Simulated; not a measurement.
# λ, α²F and ρ(T) of HfC (Fm-3m)

Aim: how strongly do electrons couple to phonons in HfC (Fm-3m), and what resistivity does that give?

Calculated with an electronic-structure code; DFT PBE, scalar-relativistic, plane waves, PAW; PAW set soft_1.

**1. The structure**

Symmetry: Fm-3m, No. 225, cubic system. Conventional cell: a = 4.650 Å, b = 4.650 Å, c = 4.650 Å, α = 90.00°, β = 90.00°, γ = 90.00°. Nearest to Hf lie 6 C at 2.33 Å. Nearest to C lie 6 Hf at 2.33 Å. Farther neighbours are not listed.

**2. Relaxing cell and atoms**

Lattice constant and positions set the bands and the force constants, so the cell is relaxed first.

File input.yaml:

```yaml
crystal:
  lattice:
    - [0.0, 2.325, 2.325]
    - [2.325, 0.0, 2.325]
    - [2.325, 2.325, 0.0]
  atoms:
    - { symbol: Hf, position: [0.5, 0.5, 0.5] }
    - { symbol: C, position: [0.0, 0.0, 0.0] }
kpoints:
  mp_grid: { grid: [12, 12, 12] }
hamiltonian:
  xc: pbe
  pseudopotentials: { kind: paw, paw: { folder: soft_1 } }
scf:
  occupations: { method: gaussian, width: 0.1 }
output:
  forces: true
  stress: true
  eigenvalues: true
relax:
  adjacent_minimum: "off"
  f_tol: 0.005
  max_steps: 80
  cell: { stress_tol: 0.05 }
```

Started as:

```console
$ dft run input.yaml --threads 16 --pin off --max-ram 92160MiB --backend cuda --events-out ev --progress --plain --runs-dir out --max-vram 78GiB
```

Numbers of over 12 decimals in the logs are rounded to 6 here.

Output:

```text
Engine: dft, aarch64-unknown-linux-gnu
Pseudopotentials: kind: paw
Pseudopotential: Hf, paw, valence charge 26, recommended cutoff 420 eV (normal), soft_1/Hf.paw
Pseudopotential: C, paw, valence charge 4, recommended cutoff 420 eV (normal), soft_1/C.paw
Functional definition: PBE
  parameter kappa = 0.804
  parameter beta = 0.066725
  exchange = pbe_x(kappa = kappa, mu = beta*pi^2/3)
  correlation = pbe_c(beta = beta)
[...]
Crystal: 2 atoms, lattice volume = 25.136 Å³
Basis set: ecut = 420 eV, 531 PW (Γ), exchange–correlation on 48×48×48 points (8 copies of the dense FFT grid, shifted against one another)
Bands: 19, of which v1, the nominal top of the filled ones, is band 15 counted from 1 (14 counted from 0)
Symmetry: 48 space group operations
Space group: Fm-3m (ITA 225), of the structure as read, at distance tolerance 2.9e-5 Å
k-points: 72 of 1728
Non-local potential: Hf, projectors of the file, l = 0: 3, l = 1: 2, l = 2: 2, l = 3: 3
Non-local potential: C, projectors of the file, l = 0: 2, l = 1: 2, l = 2: 1
PAW form: soft (Blöchl's): semilocal exchange-correlation on the pseudo side does not see the compensation charge
PAW one-centre angular grid: Hf, 590 points (default); XC on 64 Gauss nodes
PAW one-centre angular grid: C, 110 points (default); XC on 64 Gauss nodes
Initial density: superposition of atomic densities (chi_scale 0.1, normalization cell, long waves kept (reshape's long-wave potential 0.00 eV rms))
Initial wavefunctions: pseudopotential atomic-orbital guess
[...]
Functional: x = pbe(κ = 0.804, μ = 0.219515), c = pbe(β = 0.066725)
SCF iter   1: F=—  HF=-15975.674846 eV  |F-HF|=—  |Δ(HF+E_count)|=         —  Δρ=9.37e-2  dr2=3.07e0  ethr=3.10e-3  ⟨swp⟩=4.5  Hψ=6039  notcnv=0
preconditioner: auto → none  [insulator: Δε(μ)=0.121 eV  Ē_g=17.642 eV  σ=0.100 eV  W_gap=0.59  n_scr=14 (ndim 8)  ℏωp=39.2 eV  f_vac=0.000  D(μ)=0.21/eV (n_scr^D=0)  ε∞_Penn≈5.9]
SCF iter   2: F=—  HF=-15975.039221 eV  |F-HF|=—  |Δ(HF+E_count)|=   6.36e-1  Δρ=3.13e-2  dr2=2.89e-1  ethr=3.10e-3  ⟨swp⟩=2.3  Hψ=2677  notcnv=0  defer=2
[...]
SCF iter   8: F=-15974.986879 eV  HF=-15974.986879 eV  |F-HF|=2.08e-8  |Δ(HF+E_count)|=   7.44e-8  Δρ=4.77e-6  dr2=3.52e-9  ethr=1.10e-10  ⟨swp⟩=5.5  Hψ=6046  notcnv=0
SCF 1 converged in 8 iterations: F = -15974.986879 eV  dr2 = 3.52e-9
  greatest PAW one-centre occupation: 0.999 electrons in one spin orbital (limit 2), on the Hf atom at site 0 (counted from 0), in its partial waves of l = 0
relax step   1: F+E_penalty+E_count = -15974.98687948 eV  Δ(F+E_penalty+E_count) = +0.000e0 eV  max|allowed force component| = 2.316e-26 eV/Å  Δτ_max = 0.0000 Å  P = +0.248 GPa  Ω = 25.136 Å³  (8 SCF iters, dr2 threshold 1.00e-7 eV, accepted)
[...]
Crystal: 2 atoms, lattice volume = 25.182 Å³
[...]
iter 1 solved again at ethr=7.19e-8 eV; its pass at ethr=3.10e-3 eV (dr2=2.16e-5 eV) is discarded
SCF iter   1: F=—  HF=-15974.986844 eV  |F-HF|=—  |Δ(HF+E_count)|=         —  Δρ=2.55e-4  dr2=2.02e-5  ethr=7.19e-8  ⟨swp⟩=2.2  Hψ=7426  notcnv=0
preconditioner: auto → none  [insulator: Δε(μ)=0.144 eV  Ē_g=18.158 eV  σ=0.100 eV  W_gap=0.66  n_scr=14 (ndim 8)  ℏωp=39.2 eV  f_vac=0.000  D(μ)=0.28/eV (n_scr^D=0)  ε∞_Penn≈5.7]
SCF iter   2: F=—  HF=-15974.986836 eV  |F-HF|=—  |Δ(HF+E_count)|=   7.22e-6  Δρ=6.62e-5  dr2=1.39e-6  ethr=6.73e-8  ⟨swp⟩=2.0  Hψ=1694  notcnv=0
[...]
SCF iter   6: F=-15974.986836 eV  HF=-15974.986836 eV  |F-HF|=0.00e0  |Δ(HF+E_count)|=  8.19e-10  Δρ=2.38e-7  dr2=1.02e-11  ethr=5.29e-12  ⟨swp⟩=3.1  Hψ=6641  notcnv=0
SCF 2 converged in 6 iterations: F = -15974.986836 eV  dr2 = 1.02e-11
relax step   2: F+E_penalty+E_count = -15974.98683621 eV  Δ(F+E_penalty+E_count) = +4.326e-5 eV  max|allowed force component| = 9.306e-25 eV/Å  Δτ_max = 0.0000 Å  P = -0.186 GPa  Ω = 25.182 Å³  energy of the carried Pulay correction = -5.221e-5 eV  (6 SCF iters, dr2 threshold 1.54e-7 eV, accepted)
[...]
Crystal: 2 atoms, lattice volume = 25.163 Å³
[...]
iter 1 solved again at ethr=1.30e-8 eV; its pass at ethr=3.10e-3 eV (dr2=3.91e-6 eV) is discarded
[...]
SCF iter   6: F=-15974.986870 eV  HF=-15974.986870 eV  |F-HF|=1.82e-12  |Δ(HF+E_count)|=  1.00e-10  Δρ=1.16e-7  dr2=2.88e-12  ethr=1.00e-12  ⟨swp⟩=2.7  Hψ=5967  notcnv=0
SCF 3 converged in 6 iterations: F = -15974.986870 eV  dr2 = 2.88e-12
relax step   3: F+E_penalty+E_count = -15974.98687007 eV  Δ(F+E_penalty+E_count) = -3.385e-5 eV  max|allowed force component| = 1.723e-26 eV/Å  Δτ_max = 0.0000 Å  P = -0.000 GPa  Ω = 25.163 Å³  energy of the carried Pulay correction = -2.986e-5 eV  (6 SCF iters, dr2 threshold 8.61e-8 eV, accepted)
[...]
iter 1 solved again at ethr=5.18e-9 eV; its pass at ethr=3.10e-3 eV (dr2=1.55e-6 eV) is discarded
SCF iter   1: F=—  HF=-15974.986891 eV  |F-HF|=—  |Δ(HF+E_count)|=         —  Δρ=4.98e-6  dr2=8.57e-10  ethr=5.18e-9  ⟨swp⟩=5.0  Hψ=12020  notcnv=0
SCF iter   2: F=—  HF=-15974.986928 eV  |F-HF|=—  |Δ(HF+E_count)|=   3.75e-5  Δρ=3.05e-6  dr2=7.40e-10  ethr=2.86e-12  ⟨swp⟩=4.6  Hψ=4246  notcnv=0
SCF iter   3: F=—  HF=-15974.986928 eV  |F-HF|=—  |Δ(HF+E_count)|=  2.26e-10  Δρ=1.51e-6  dr2=7.89e-11  ethr=2.47e-12  ⟨swp⟩=2.3  Hψ=2573  notcnv=0
iter 4 did not close the SCF: its close was put off for the readings that it lacked (scf_convergence_deferred on its scf_iter line)
[...]
iter 7 did not close the SCF: its close was put off for the readings that it lacked (scf_convergence_deferred on its scf_iter line)
SCF iter   7: F=-15974.986928 eV  HF=-15974.986928 eV  |F-HF|=3.64e-12  |Δ(HF+E_count)|=    0.00e0  Δρ=1.46e-9  dr2=2.29e-16  ethr=1.00e-12  ⟨swp⟩=1.0  Hψ=1371  notcnv=0
SCF iter   8: F=-15974.986928 eV  HF=-15974.986928 eV  |F-HF|=1.82e-12  |Δ(HF+E_count)|=  1.82e-12  Δρ=7.54e-9  dr2=5.76e-15  ethr=1.00e-12  ⟨swp⟩=6.0  Hψ=8098  notcnv=0
SCF 4 converged in 8 iterations: F = -15974.986928 eV  dr2 = 5.76e-15
relax step   4: F+E_penalty+E_count = -15974.98692805 eV  Δ(F+E_penalty+E_count) = -5.798e-5 eV  max|allowed force component| = 1.094e-28 eV/Å  Δτ_max = 0.0000 Å  P = +0.001 GPa  Ω = 25.163 Å³  stress off target by 7.16e-4 GPa  SCF on the basis re-selected at this cell (its energy is not comparable with the rows above)  (8 SCF iters)
basis re-selected at this cell: Δ(F+E_penalty+E_count) = -5.798e-5 eV, ΔP = +0.001 GPa vs the last step (what re-selecting the basis moved, of the pressure what is left beyond the Pulay correction that the steps carried, after the strain that the cell walked since its last selection, with what the two solves' SCF thresholds leave and, on support functions, any second-order correction that the steps lacked; it is no m [...]
SCF converged after 8 iterations
Free energy (F): -15974.986928 eV
Harris-Foulkes:  -15974.986928 eV  (|F-HF|=1.82e-12)
Internal energy: -15974.985518 eV  (E = F + TS)
E sigma→0 (E₀):  -15974.986223 eV
Entropy (-TS):   -0.001410 eV (-0.705 meV/atom)
Fermi energy:    18.586130 eV
--- Per-component energies (eV) ---
  E_band       = 64.250814
  E_kinetic    = 493.097101
  E_local      = -6226.308149  (includes V_loc(G=0)·N_el)
  E_nonlocal   = 84.394764
  E_hartree    = 3047.898673
  E_xc         = -314.235804
  E_vxc        = -313.818060  (∫ρ·V_xc dr)
  E_paw        = -7798.238385  (= ΣΔE_a)
  E_vpaw       = -68.912294  (= ΣTr[D̂ρ^β])
  E_aug_tail   = 0.000103  (compensation charges beyond the density's cutoff)
  E_ewald      = -5261.593822
  E_smearing   = -0.001410  (= −TS)
  E_closure    = -0.000000  (closes the sum)
  Σ components = -15974.986928   (vs F -15974.986928, Δ=0.00e0)
--- Forces (eV/Å), atoms counted from 1 ---
  atom   1  Hf     0.00000000     0.00000000    -0.00000000
  atom   2  C      0.00000000     0.00000000    -0.00000000
  max |Σ_I F_I| component: 2.19e-28 eV/Å
--- Stress (GPa, compression-positive) ---
        0.000716      -0.000000       0.000000
       -0.000000       0.000716      -0.000000
       -0.000000      -0.000000       0.000716
  P = ⅓ Tr σ = 0.0007 GPa (0.007 kbar)
--- Band table (eV; the first three rows and the last of 72) ---
  k-point 0: bands = [... 11 lower, 7.5416, 19.5989, 19.5989, 19.5989, 19.9173, 19.9173, 19.9173, 21.9152]
  k-point 1: bands = [... 11 lower, 7.5418, 18.4893, 18.8074, 18.8074, 20.2442, 20.2442, 20.6002, 22.7366]
  k-point 2: bands = [... 11 lower, 7.5422, 17.0240, 17.7321, 17.7321, 20.7836, 20.7836, 21.0838, 24.3100]
  k-point 71: bands = [... 11 lower, 8.9428, 15.5689, 15.8226, 15.8226, 22.2131, 22.2131, 25.2664, 25.5910]
--- Relaxed structure (3 steps of the walk, 3 accepted, 1 SCFs on fresh bases) ---
  F+E_penalty+E_count = -15974.98692805 eV   max|allowed force component| = 1.094e-28 eV/Å   (the final SCF, on the basis selected at the relaxed cell)
  cell:  # Å, volume = 25.1626 Å³
    - [0, 2.325816, 2.325816]
    - [2.325816, 0, 2.325816]
    - [2.325816, 2.325816, 0]
  atoms:
    - { symbol: Hf, position: [0.5, 0.5, 0.5] }
    - { symbol: C, position: [0, 0, 0] }
```

Elapsed: 2.4 s, on 1 × NVIDIA GB200 with 16 threads of Arm Neoverse V2, shared host; peak memory 1 GiB.

Little changed from the start: no atom moved by 0.005 Å and no cell edge by 0.1 %.

This step gave:

```yaml
pressure: 7.16e-4 GPa
volume_per_atom: 12.58 Å³/atom
metallic_on_mesh: yes
gap_on_the_k_mesh: 0 eV
```

The largest force is now zero by symmetry and the largest stress component 7.2e-4 GPa, small enough for phonons.

**3. Electron–phonon run: q 3×3×3, k 9×9×9, scattering 12×12×12**

Phonons, couplings and the Boltzmann equation in one run.

File input.yaml:

```yaml
crystal:
  lattice:
    - [0.0, 2.3258159997, 2.3258159997]
    - [2.3258159997, 0.0, 2.3258159997]
    - [2.3258159997, 2.3258159997, 0.0]
  atoms:
    - { symbol: Hf, position: [0.5, 0.5, 0.5] }
    - { symbol: C, position: [0.0, 0.0, 0.0] }
kpoints:
  mp_grid: { grid: [9, 9, 9] }
hamiltonian:
  xc: pbe
  pseudopotentials: { kind: paw, paw: { folder: soft_1 } }
scf:
  occupations: { method: methfessel_paxton, width: 0.2 }
output:
  eigenvalues: true
phonons:
  method: dfpt
  qmesh: [3, 3, 3]
  temperatures: { t_max: 1000, t_step: 50 }
  qpath:
    path:
      - [[0.0, 0.0, 0.0], [0.5, 0.0, 0.5], [0.625, 0.25, 0.625]]
      - [[0.375, 0.375, 0.75], [0.0, 0.0, 0.0], [0.5, 0.5, 0.5], [0.5, 0.25, 0.75], [0.5, 0.0, 0.5]]
    npoints: 6
  electrical_resistivity:
    mesh: [12, 12, 12]
    temperatures: [20.0, 50.0, 80.0, 100.0, 150.0, 200.0, 273.0, 300.0, 400.0, 500.0, 600.0, 800.0]
  superconductivity: { mesh: [12, 12, 12] }
```

Output:

```text
[...]
Crystal: 2 atoms, lattice volume = 25.163 Å³
Basis set: ecut = 420 eV, 531 PW (Γ), exchange–correlation on 48×48×48 points (8 copies of the dense FFT grid, shifted against one another)
Bands: 19, of which v1, the nominal top of the filled ones, is band 15 counted from 1 (14 counted from 0)
Symmetry: 48 space group operations
k-points: 35 of 729
[...]
SCF iter   1: F=—  HF=-15975.674812 eV  |F-HF|=—  |Δ(HF+E_count)|=         —  Δρ=9.33e-2  dr2=3.05e0  ethr=3.10e-3  ⟨swp⟩=4.4  Hψ=2818  notcnv=0
[...]
SCF iter   2: F=—  HF=-15975.029885 eV  |F-HF|=—  |Δ(HF+E_count)|=   6.45e-1  S|Δr|=    0.00e0  Δρ=3.10e-2  dr2=2.83e-1  ethr=3.10e-3  ⟨swp⟩=2.5  Hψ=1395  notcnv=0  defer=1
[...]
SCF iter  10: F=-15974.982445 eV  HF=-15974.982445 eV  |F-HF|=1.82e-12  |Δ(HF+E_count)|=  2.18e-11  S|Δr|=    0.00e0  Δρ=1.54e-8  dr2=3.49e-14  ethr=1.00e-12  ⟨swp⟩=18.1  Hψ=6537  notcnv=0
SCF 1 converged in 10 iterations: F = -15974.982445 eV  dr2 = 3.49e-14
[...]
SCF iter   1: F=—  HF=-15974.982428 eV  |F-HF|=—  |Δ(HF+E_count)|=         —  Δρ=4.15e-7  dr2=3.11e-11  ethr=1.85e-8  ⟨swp⟩=5.0  Hψ=5668  notcnv=0
eigensolver tolerance schedule: the retry pair's looser diagonalisation over-reported the residual by 178225.75 of it (diagonalisation noise at an unbounded share of the residual, at the tolerance the schedule requests for it); recorded, not acted on — ethr = c·dr2/N_el stays at c = 1.0e-1
[...]
SCF iter   2: F=—  HF=-15974.982445 eV  |F-HF|=—  |Δ(HF+E_count)|=   1.72e-5  S|Δr|=    0.00e0  Δρ=3.05e-7  dr2=1.72e-11  ethr=1.00e-12  ⟨swp⟩=4.8  Hψ=2276  notcnv=0
SCF iter   3: F=-15974.982445 eV  HF=-15974.982445 eV  |F-HF|=1.09e-11  |Δ(HF+E_count)|=  1.82e-12  S|Δr|=    0.00e0  Δρ=1.63e-7  dr2=4.69e-12  ethr=1.00e-12  ⟨swp⟩=6.4  Hψ=3602  notcnv=0
SCF 2 converged in 3 iterations: F = -15974.982445 eV  dr2 = 4.69e-12
phonons: the bands overlap, so this run is a metal and interpolates without the dipole-dipole term. If the crystal is really an insulator or semiconductor, its LO-TO splitting is missing
[...]
NSCF: frozen V_eff on 35 k-points, pencils in batches of 32, up to order 76
[...]
NSCF: frozen V_eff on 35 k-points
[...]
SCF 3 converged in 10 iterations: F = -15974.982445 eV  dr2 = 3.58e-14
[...]
SCF converged after 10 iterations
[...]
Hall coefficient in a weak field at 50 K (a third of the trace): 5.122e-10 m³/C (how far it moves between the two finest meshes is not known); by each state's relaxation time: 2.300e-10 m³/C; by a constant relaxation time: -2.539e-10 m³/C
  mean free path at 80 K (of a tensor a third of its trace): 394 nm by what each carries, 300 by the Fermi surface alone
[...]
the resistivity times a path that all electrons share, by the Fermi surface of the deck's mesh alone (a third of the trace): 3.268e-15 Ω·m²
  not converged in the mesh (λ; λ_tr; the resistivity at 20 K by 48.48 %; the resistivity at 50 K by 22.28 %; the resistivity at 80 K by 44.98 %; the resistivity at 100 K by 54.76 %; the resistivity at 150 K by 56.99 %; the resistivity at 200 K by 53.33 %; the resistivity at 273 K by 48.79 %; the resistivity at 300 K by 46.20 %; the resistivity at 400 K by 39.50 %; the resistivity at 500 K by 39.27 %; the resistivity [...]
  vibrations of 27 cells: unjudged by the run; compare a larger repeat
  the changes of the potential over all sites missed a rigid shift's by 0.00 % (the site terms' by 0.01 %)
  at the force constants' own smearing the fine mesh and the k-points of their solves give squared frequencies that differ by 9.4 % of the larger at the most, at (0, 0, 0)
--- Superconductivity: potentials and phonons of a 3×3×3 supercell ---
           mesh         λ    ħω_log (meV)  μ* declared at (meV)
       12×12×12    0.1694          38.120               51.352
          6×6×6    0.3333          35.898               49.828
          3×3×3    0.3893          34.270               45.849
  λ by the species' shares of the modes' patterns: Hf 0.0626, C 0.1068
  with the Fermi level up to 84.0 meV (the hardest mode) off, states and modes as they are: density of states 0.1157 to 0.5622 /eV of one spin and cell, λ 0.1607 to 0.2270
  transition temperature on the deck's mesh (K), isotropic and anisotropic, restricted to the Fermi surface (FSR) and over the full bandwidth (FBW), and the last with the density of states resolved in a narrower window:
        μ*   McMillan   Allen–Dynes      iso. FSR      iso. FBW    aniso. FSR    aniso. FBW  narrow window
      0.08      0.000         0.000    none_found    none_found    none_found    none_found     none_found
      0.10      0.000         0.000    none_found    none_found    none_found    none_found     none_found
      0.12      0.000         0.000    none_found    none_found    none_found    none_found     none_found
      0.13      0.000         0.000    none_found    none_found    none_found    none_found     none_found
      0.14      0.000         0.000    none_found    none_found    none_found    none_found     none_found
      0.16          -             -    none_found    none_found    none_found    none_found     none_found
      0.20          -             -    none_found    none_found    none_found    none_found     none_found
  none_found: no transition down to 0.1 K
  isotope coefficients −∂ln Tc/∂ln M under μ* = 0.13, the force constants as they are, of the isotropic transitions restricted to the Fermi surface and over the full bandwidth: Hf - and -, C - and -
  not converged in the mesh (λ, the transition temperature): between neighbouring meshes, the two finest first, λ moves by 96.72 % and 16.80 % and the anisotropic transition temperature over the full bandwidth at μ* = 0.13 by (not known) and 76.08 %; converged means that the two finest part by at most 2.00 % and 5.00 %
  vibrations of 27 cells: unjudged by the run; compare a larger repeat
[...]
```

Wall time 10 s (1 × NVIDIA GB200 with 16 threads); peak memory 2.1 GiB; 56 s of CPU time.

Numbers from this step:

```yaml
zero_point_energy: 0.1311 eV/cell
share_of_imaginary_modes_in_the_plain_interpolation_between_solved_wavevectors: 0
highest_frequency_solved_or_plainly_interpolated: 716.1 cm⁻¹
debye_temperature_second_moment: 758 K
resistivity_at_300_k: 15.41 μΩ cm
coupling_constant_lambda: 0.1694
density_of_states_at_the_fermi_level: 0.1187 states/eV a spin and cell
log_mean_phonon_energy_omega_log: 38.12 meV
transport_coupling_constant_lambda_tr: 0.1873, 0.1873, 0.1873 (xx, yy, zz)
drude_plasma_energy: 3.282, 3.282, 3.282 eV (xx, yy, zz)
resistivity_times_mean_free_path: 32.68, 32.68, 32.68 × 10⁻¹⁶ Ω m² (xx, yy, zz)
second_moment_phonon_energy_omega: 51.35 meV
coupling_lambda_by_branch: 0.0272, 0.0176, 0.017, 0.0459, 0.0348, 0.0269 (branches by rank of frequency)
```

Resistivity, by row:

```csv
T (K),ρ_xx (μΩ cm),ρ_yy,ρ_zz,"ρ by Ziman's lowest order, mean","ρ by relaxation times, mean",within 2 % of the coarser mesh
20,0.006104,0.006104,0.006104,0.01264,0.007957,no
50,0.302,0.302,0.302,0.431,0.302,no
80,1.09,1.09,1.09,1.296,1.047,no
100,1.761,1.761,1.761,2.036,1.686,no
150,4.075,4.075,4.075,4.68,3.914,no
200,7.364,7.364,7.364,8.296,7.084,no
273,13.16,13.16,13.16,14.34,12.64,no
300,15.41,15.41,15.41,16.65,14.79,no
400,23.71,23.71,23.71,25.13,22.72,no
500,31.79,31.79,31.79,33.37,30.45,no
600,39.5,39.5,39.5,41.33,37.82,no
800,54.11,54.11,54.11,56.51,51.77,no
```

By its own test the run is not converged in the mesh. λ = 0.169 and 15.4 μΩ cm at 300 K. The run's own test puts 46 % between its two finest meshes on the component of the resistivity at 300 K that moves most, so it is not converged. By the run's own test λ moves by 97 % between its two finest scattering meshes.

**4. Resistivity: q 3×3×3, k 12×12×12, scattering 16×16×16**

The next rung changes the k mesh of the density and its response; the scattering mesh, which samples the Fermi surface.

Edit input.yaml of step 3 so:

```diff
@@ -9,3 +9,3 @@
 kpoints:
-  mp_grid: { grid: [9, 9, 9] }
+  mp_grid: { grid: [12, 12, 12] }
 hamiltonian:
@@ -27,4 +27,4 @@
   electrical_resistivity:
-    mesh: [12, 12, 12]
+    mesh: [16, 16, 16]
     temperatures: [20.0, 50.0, 80.0, 100.0, 150.0, 200.0, 273.0, 300.0, 400.0, 500.0, 600.0, 800.0]
-  superconductivity: { mesh: [12, 12, 12] }
+  superconductivity: { mesh: [16, 16, 16] }
```

Output:

```text
[...]
Crystal: 2 atoms, lattice volume = 25.163 Å³
Basis set: ecut = 420 eV, 531 PW (Γ), exchange–correlation on 48×48×48 points (8 copies of the dense FFT grid, shifted against one another)
Bands: 19, of which v1, the nominal top of the filled ones, is band 15 counted from 1 (14 counted from 0)
Symmetry: 48 space group operations
k-points: 72 of 1728
[...]
0.20          -             -    none_found    none_found    none_found    none_found     none_found
  none_found: no transition down to 0.1 K
[...]
not converged in the mesh (λ): between neighbouring meshes, the two finest first, λ moves by 7.58 % and 83.52 % and the anisotropic transition temperature over the full bandwidth at μ* = 0.13 by nothing (neither mesh has one) and (not known); converged means that the two finest part by at most 2.00 % and 5.00 %
  vibrations of 27 cells: unjudged by the run; compare a larger repeat
[...]
[key lines of the parts left out:]
SCF converged after 9 iterations
```

Run time: 13 s. Hardware: 1 × NVIDIA GB200 with 16 threads; peak memory 2.1 GiB; 80 s of CPU time.

Numbers from this step:

| Item | Value |
| --- | --- |
| zero-point energy | 0.1309 eV/cell |
| highest frequency, solved or plainly interpolated | 716 cm⁻¹ |
| Debye temperature (second moment) | 756 K |
| resistivity at 300 K | 15.36 μΩ cm |
| coupling constant λ | 0.193 |
| density of states at the Fermi level | 0.1418 states/eV a spin and cell |
| log mean phonon energy ħω_log | 37.49 meV |
| transport coupling constant λ_tr | 0.2187, 0.2187, 0.2187 (xx, yy, zz) |
| Drude plasma energy | 3.447, 3.447, 3.447 eV (xx, yy, zz) |
| resistivity times mean free path | 28.83, 28.83, 28.83 × 10⁻¹⁶ Ω m² (xx, yy, zz) |
| second-moment phonon energy ħω₂ | 50.92 meV |
| coupling λ by branch | 0.0313, 0.0213, 0.0186, 0.0504, 0.041, 0.0304 (branches by rank of frequency) |

By its own test the run is not converged in the mesh. λ = 0.193 and 15.4 μΩ cm at 300 K, against 0.169 and 15.4 in the run with q 3×3×3, k 9×9×9, scattering 12×12×12 (+13.9 % and -0.3 %).

[end of part 1 of 2]

[Logs are printed without paths, hosts, clocks, repeated set-up lines and the standing remarks that a program may print on its own settings, such as how far it seeks lower states.]

[Hosts, paths, dates, database ids (printed as entryN), source tags and the programs' standing remarks are cut or masked in the printed files.]
